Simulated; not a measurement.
# MgH2 (model cell, started as CdI2 type): converging a phonon calculation, part 2 of 2

How do the frequencies of MgH2 (model cell, started as CdI2 type) move with q mesh, k mesh and cutoff?

DFT LDA, scalar-relativistic, plane waves, PAW.

So far. Step 10 (Another k mesh, k-mesh 14×14×12, q mesh 2×2×2): The highest optical mode at the zone centre (no LO-TO term) is 1102.3 cm⁻¹, +0.0 cm⁻¹ against the base run. The relaxed cell has a = 2.967, c = 4.185 Å (conventional setting).

The structure was built from a prototype and need not be the compound's stable phase.

## (12) Another cutoff, cutoff 170 eV, k-mesh 10×10×8

The cutoff is set to 170 eV on a small fixed q mesh.

The input, input.yaml:

```yaml
crystal:
  lattice:
    - [2.9672161251, 0.0, 0.0]
    - [-1.4836080626, 2.5696845428, 0.0]
    - [0.0, 0.0, 4.1852422122]
  atoms:
    - { symbol: Mg, position: [0.0, 0.0, 0.0] }
    - { symbol: H, position: [0.3333333333, 0.6666666667, 0.2233549513] }
    - { symbol: H, position: [0.6666666667, 0.3333333333, 0.7766450487] }
kpoints:
  mp_grid: { grid: [10, 10, 8] }
hamiltonian:
  xc: lda
scf:
  occupations: { method: fixed }
output:
  eigenvalues: true
phonons:
  method: dfpt
  qmesh: [2, 2, 2]
  temperatures: { t_max: 1000, t_step: 50 }
  qpath:
    path:
      - [[0.0, 0.0, 0.0], [0.5, 0.0, 0.0], [0.33333333, 0.33333333, 0.0], [0.0, 0.0, 0.0], [0.0, 0.0, 0.5], [0.5, 0.0, 0.5], [0.33333333, 0.33333333, 0.5], [0.0, 0.0, 0.5]]
      - [[0.5, 0.0, 0.5], [0.5, 0.0, 0.0]]
      - [[0.33333333, 0.33333333, 0.5], [0.33333333, 0.33333333, 0.0]]
    npoints: 10
basis:
  ecutwfc: 170
```

Command:

```console
$ dft run input.yaml --threads 8 --pin off --max-ram 14336MiB --backend cpu --events-out ev --progress --plain --runs-dir out
```

It took 10 s on 8 threads of Intel Xeon at 2.70GHz, shared host; peak memory 0.42 GiB; 48 s of CPU time.

The run finished; it serves as a test, and its numbers are not taken as the result.

## (13) Another cutoff, cutoff 230 eV, k-mesh 10×10×8

The cutoff is set to 230 eV on a small fixed q mesh.

Edit input.yaml of step 12 so:

```diff
@@ -28,2 +28,2 @@
 basis:
-  ecutwfc: 170
+  ecutwfc: 230
```

Elapsed: 13 s, on 8 threads; peak memory 0.46 GiB; 54 s of CPU time.

The run finished; it serves as a test, and its numbers are not taken as the result.

## (14) Another cutoff, cutoff 290 eV, k-mesh 10×10×8

The cutoff is set to 290 eV on a small fixed q mesh.

Edit input.yaml of step 13 so:

```diff
@@ -28,2 +28,2 @@
 basis:
-  ecutwfc: 230
+  ecutwfc: 290
```

Wall time 12 s (8 threads); peak memory 0.5 GiB.

The run finished; it serves as a test, and its numbers are not taken as the result.

## (15) Another cutoff, cutoff 360 eV, k-mesh 10×10×8

The cutoff is set to 360 eV on a small fixed q mesh.

Edit input.yaml of step 14 so:

```diff
@@ -28,2 +28,2 @@
 basis:
-  ecutwfc: 290
+  ecutwfc: 360
```

It took 16 s on 8 threads; peak memory 0.49 GiB.

Frequencies (cm⁻¹) solved at each irreducible wavevector; negative means imaginary. Frequencies by wavevector, by row:

| q in reciprocal lattice units | star | mode 1 | mode 2 | mode 3 | mode 4 | mode 5 | mode 6 | mode 7 | mode 8 | mode 9 |
| --- | --- | --- | --- | --- | --- | --- | --- | --- | --- | --- |
| 0 0 0 | 1 | 0 | 0 | 0 | 831.8 | 860.1 | 860.1 | 1039 | 1104 | 1104 |
| 0 0 -0.5 | 1 | 44 | 44 | 83.3 | 882.5 | 882.5 | 1026 | 1041 | 1093 | 1093 |
| 0 -0.5 0 | 3 | 97.3 | 233.2 | 395.2 | 845.7 | 847.8 | 918.3 | 1119 | 1133 | 1202 |
| 0 -0.5 -0.5 | 3 | 143.1 | 230.9 | 393 | 852.4 | 854.9 | 876 | 1114 | 1138 | 1188 |

The highest optical mode at the zone centre (no LO-TO term) is 1104.2 cm⁻¹, +1.9 cm⁻¹ against the base run.

## (16) Another cutoff, cutoff 550 eV, k-mesh 10×10×8

The cutoff is set to 550 eV on a small fixed q mesh.

Edit input.yaml of step 15 so:

```diff
@@ -28,2 +28,2 @@
 basis:
-  ecutwfc: 360
+  ecutwfc: 550
```

Wall time 23 s (8 threads); peak memory 0.64 GiB.

Frequencies (cm⁻¹) solved at each irreducible wavevector; negative means imaginary. Frequencies by wavevector, by row:

| q in reciprocal lattice units | star | mode 1 | mode 2 | mode 3 | mode 4 | mode 5 | mode 6 | mode 7 | mode 8 | mode 9 |
| --- | --- | --- | --- | --- | --- | --- | --- | --- | --- | --- |
| 0 0 0 | 1 | 0 | 0 | 0 | 830.7 | 858 | 858 | 1038 | 1102 | 1102 |
| 0 0 -0.5 | 1 | 44.5 | 44.5 | 84 | 880.8 | 880.8 | 1023 | 1041 | 1091 | 1091 |
| 0 -0.5 0 | 3 | 97.5 | 233.2 | 395.2 | 844.1 | 846.8 | 917.2 | 1117 | 1131 | 1201 |
| 0 -0.5 -0.5 | 3 | 143.1 | 230.8 | 392.9 | 850.6 | 853.9 | 874.7 | 1112 | 1136 | 1187 |

The highest optical mode at the zone centre (no LO-TO term) is 1102.0 cm⁻¹, -0.2 cm⁻¹ against the base run.

## (17) Outcome

- mean frequency, q mesh 2×2×2: 743 cm⁻¹
- mean frequency, q mesh 2×2×3: 743 cm⁻¹
- highest optical mode at the zone centre (no LO-TO term), k-mesh 4×4×2: 1100 cm⁻¹
- highest optical mode at the zone centre (no LO-TO term), k-mesh 4×4×4: 1103 cm⁻¹
- highest optical mode at the zone centre (no LO-TO term), k-mesh 6×6×6: 1102 cm⁻¹
- highest optical mode at the zone centre (no LO-TO term), k-mesh 8×8×8: 1102 cm⁻¹
- highest optical mode at the zone centre (no LO-TO term), k-mesh 14×14×12: 1102 cm⁻¹
- highest optical mode at the zone centre (no LO-TO term), cutoff 170 eV: 1131 cm⁻¹
- highest optical mode at the zone centre (no LO-TO term), cutoff 230 eV: 1100 cm⁻¹
- highest optical mode at the zone centre (no LO-TO term), cutoff 290 eV: 1103 cm⁻¹
- highest optical mode at the zone centre (no LO-TO term), cutoff 360 eV: 1104 cm⁻¹
- highest optical mode at the zone centre (no LO-TO term), cutoff 550 eV: 1102 cm⁻¹

**Reading.** Over the whole q mesh series, coarse runs included, the mean frequency runs from 742.0 to 743.3 cm⁻¹; from 2×2×2 on it stays within 1.3 cm⁻¹ of the finest run (3×3×4), against a tolerance of 7.4. The k mesh changes along this series too, so part of the change is its. Over the whole k mesh series, coarse runs included, the lowest mode on the q mesh (acoustic modes at Γ apart) runs from 44.0 to 54.1 cm⁻¹; from 4×4×4 on all solved modes stay within 3.6 cm⁻¹ of the finest run (14×14×12), against a tolerance of 12.0. Over the whole cutoff series, coarse runs included, the lowest mode on the q mesh (acoustic modes at Γ apart) runs from -148.1 to 45.5 cm⁻¹; from 230 eV on all solved modes stay within 5.6 cm⁻¹ of the finest run (550 eV), against a tolerance of 12.0. All runs share the cell relaxed at the base settings, which is not exactly at rest under another k mesh or cutoff. The q mesh stands for a supercell only 8.9 Å across, so branches between the solved wavevectors are rough. The program warns that the interpolation holds no quadrupole term, so branches close to Γ can be off in this crystal. The starting cell was built on a prototype and not taken from a measurement, so the phase need not exist. These are harmonic frequencies at zero temperature: anharmonic shifts, linewidths and thermal expansion are left out.

[Logs are printed without paths, hosts, clocks, repeated set-up lines and the standing remarks that a program may print on its own settings, such as how far it seeks lower states.]

[Hosts, paths, dates, database ids (printed as entryN), source tags and the programs' standing remarks are cut or masked in the printed files.]
